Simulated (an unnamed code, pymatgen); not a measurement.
**What cell gives these lines?**

Radiation: Co Kα1 X-rays, λ = 1.78896 Å. One phase. It contains Sr and Zn. Its calculated density is 5.02 g/cm³.

Calculated pattern (pymatgen): kinematic powder X-ray diffraction, neutral independent atoms without anomalous dispersion, Lorentz-polarisation factor of an unpolarised beam without monochromator, no thermal factor. Listed are lines of intensity 0.1 or more between 10° and 80°.

```tsv
2θ (°)	d (Å)	I
16.730	6.1483	25.4
29.190	3.5498	7.0
29.403	3.5246	10.0
33.832	3.0742	26.0
41.910	2.5011	100.0
45.277	2.3239	19.3
49.150	2.1508	19.0
51.888	2.0446	1.3
52.284	2.0302	2.8
57.822	1.8502	20.7
58.191	1.8395	2.1
60.526	1.7749	10.6
61.003	1.7623	9.6
63.275	1.7052	0.7
68.702	1.5852	16.6
69.037	1.5785	11.0
71.173	1.5371	2.8
76.336	1.4475	3.5
78.713	1.4105	5.3
79.668	1.3964	0.7
```

**Task.** Index the lines, give the cell and say what the absences tell of the space group.

The lines index on hexagonal axes, where 1/d² = 4(h² + hk + k²)/(3a²) + l²/c². Least squares over the listed lines gives 4/(3a²) = 0.026454 and 1/c² = 0.054043 Å⁻².

| 2θ (°) | 1/d² obs | hkl | 1/d² calc |
| --- | --- | --- | --- |
| 16.730 | 0.02645 | 100 | 0.02645 |
| 29.190 | 0.07936 | 110 | 0.07936 |
| 29.403 | 0.08050 | 101 | 0.08050 |
| 33.832 | 0.10582 | 200 | 0.10581 |
| 41.910 | 0.15986 | 201 | 0.15986 |
| 45.277 | 0.18518 | 210 | 0.18517 |
| 49.150 | 0.21617 | 002 | 0.21617 |
| 51.888 | 0.23922 | 211 | 0.23922 |
| 52.284 | 0.24263 | 102 | 0.24263 |
| 57.822 | 0.29212 | 301 | 0.29213 |
| 58.191 | 0.29553 | 112 | 0.29553 |
| 60.526 | 0.31744 | 220 | 0.31744 |
| 61.003 | 0.32198 | 202 | 0.32199 |
| 63.275 | 0.34389 | 310 | 0.34390 |
| 68.702 | 0.39794 | 311 | 0.39794 |
| 69.037 | 0.40135 | 212 | 0.40135 |
| 71.173 | 0.42326 | 400 | 0.42326 |
| 76.336 | 0.47730 | 401 | 0.47730 |
| 78.713 | 0.50261 | 320 | 0.50262 |
| 79.668 | 0.51284 | 103 | 0.51284 |

Cell: a = 7.0995 Å, c = 4.3016 Å; volume 187.8 Å³.

In the true structure no condition holds for general hkl: the lattice is primitive. Further conditions: hhl: l=2n (conditions on zones mark glide planes, those on rows screw axes). Absences alone leave P31c, P-31c, P6_3mc, P-62c and P6_3/mmc; intensities must choose among them.

The cell's mass is ρV/1.6605 = 568 u, which 2 × SrZn3 (283.85 u each) matches.

Structure used (SrZn₃, P6_3/mmc (no. 194)):

```
site  atom       x       y    z
  2d    Sr     2/3     1/3  1/4
  6h    Zn  0.8716  0.1285  3/4
```

A made-up structure: cell and coordinates come from a PBE relaxation of a made-up starting structure.

Measured cost of the runs behind these results (SrZn3), all on 4 threads of Arm Neoverse V2, shared host:

| program | run | level | atoms | k-mesh | cutoff | wall time |
| --- | --- | --- | --- | --- | --- | --- |
| pymatgen | X-ray powder pattern | – | – | – | – | 1.2 s |
| unnamed code | cell relaxation | PBE | 8 | 5×5×6 | 420 eV | 39 s |

[Logs are printed without paths, hosts, clocks, repeated set-up lines and the standing remarks that a program may print on its own settings, such as how far it seeks lower states.]

[A formula made up here can match a known compound.]
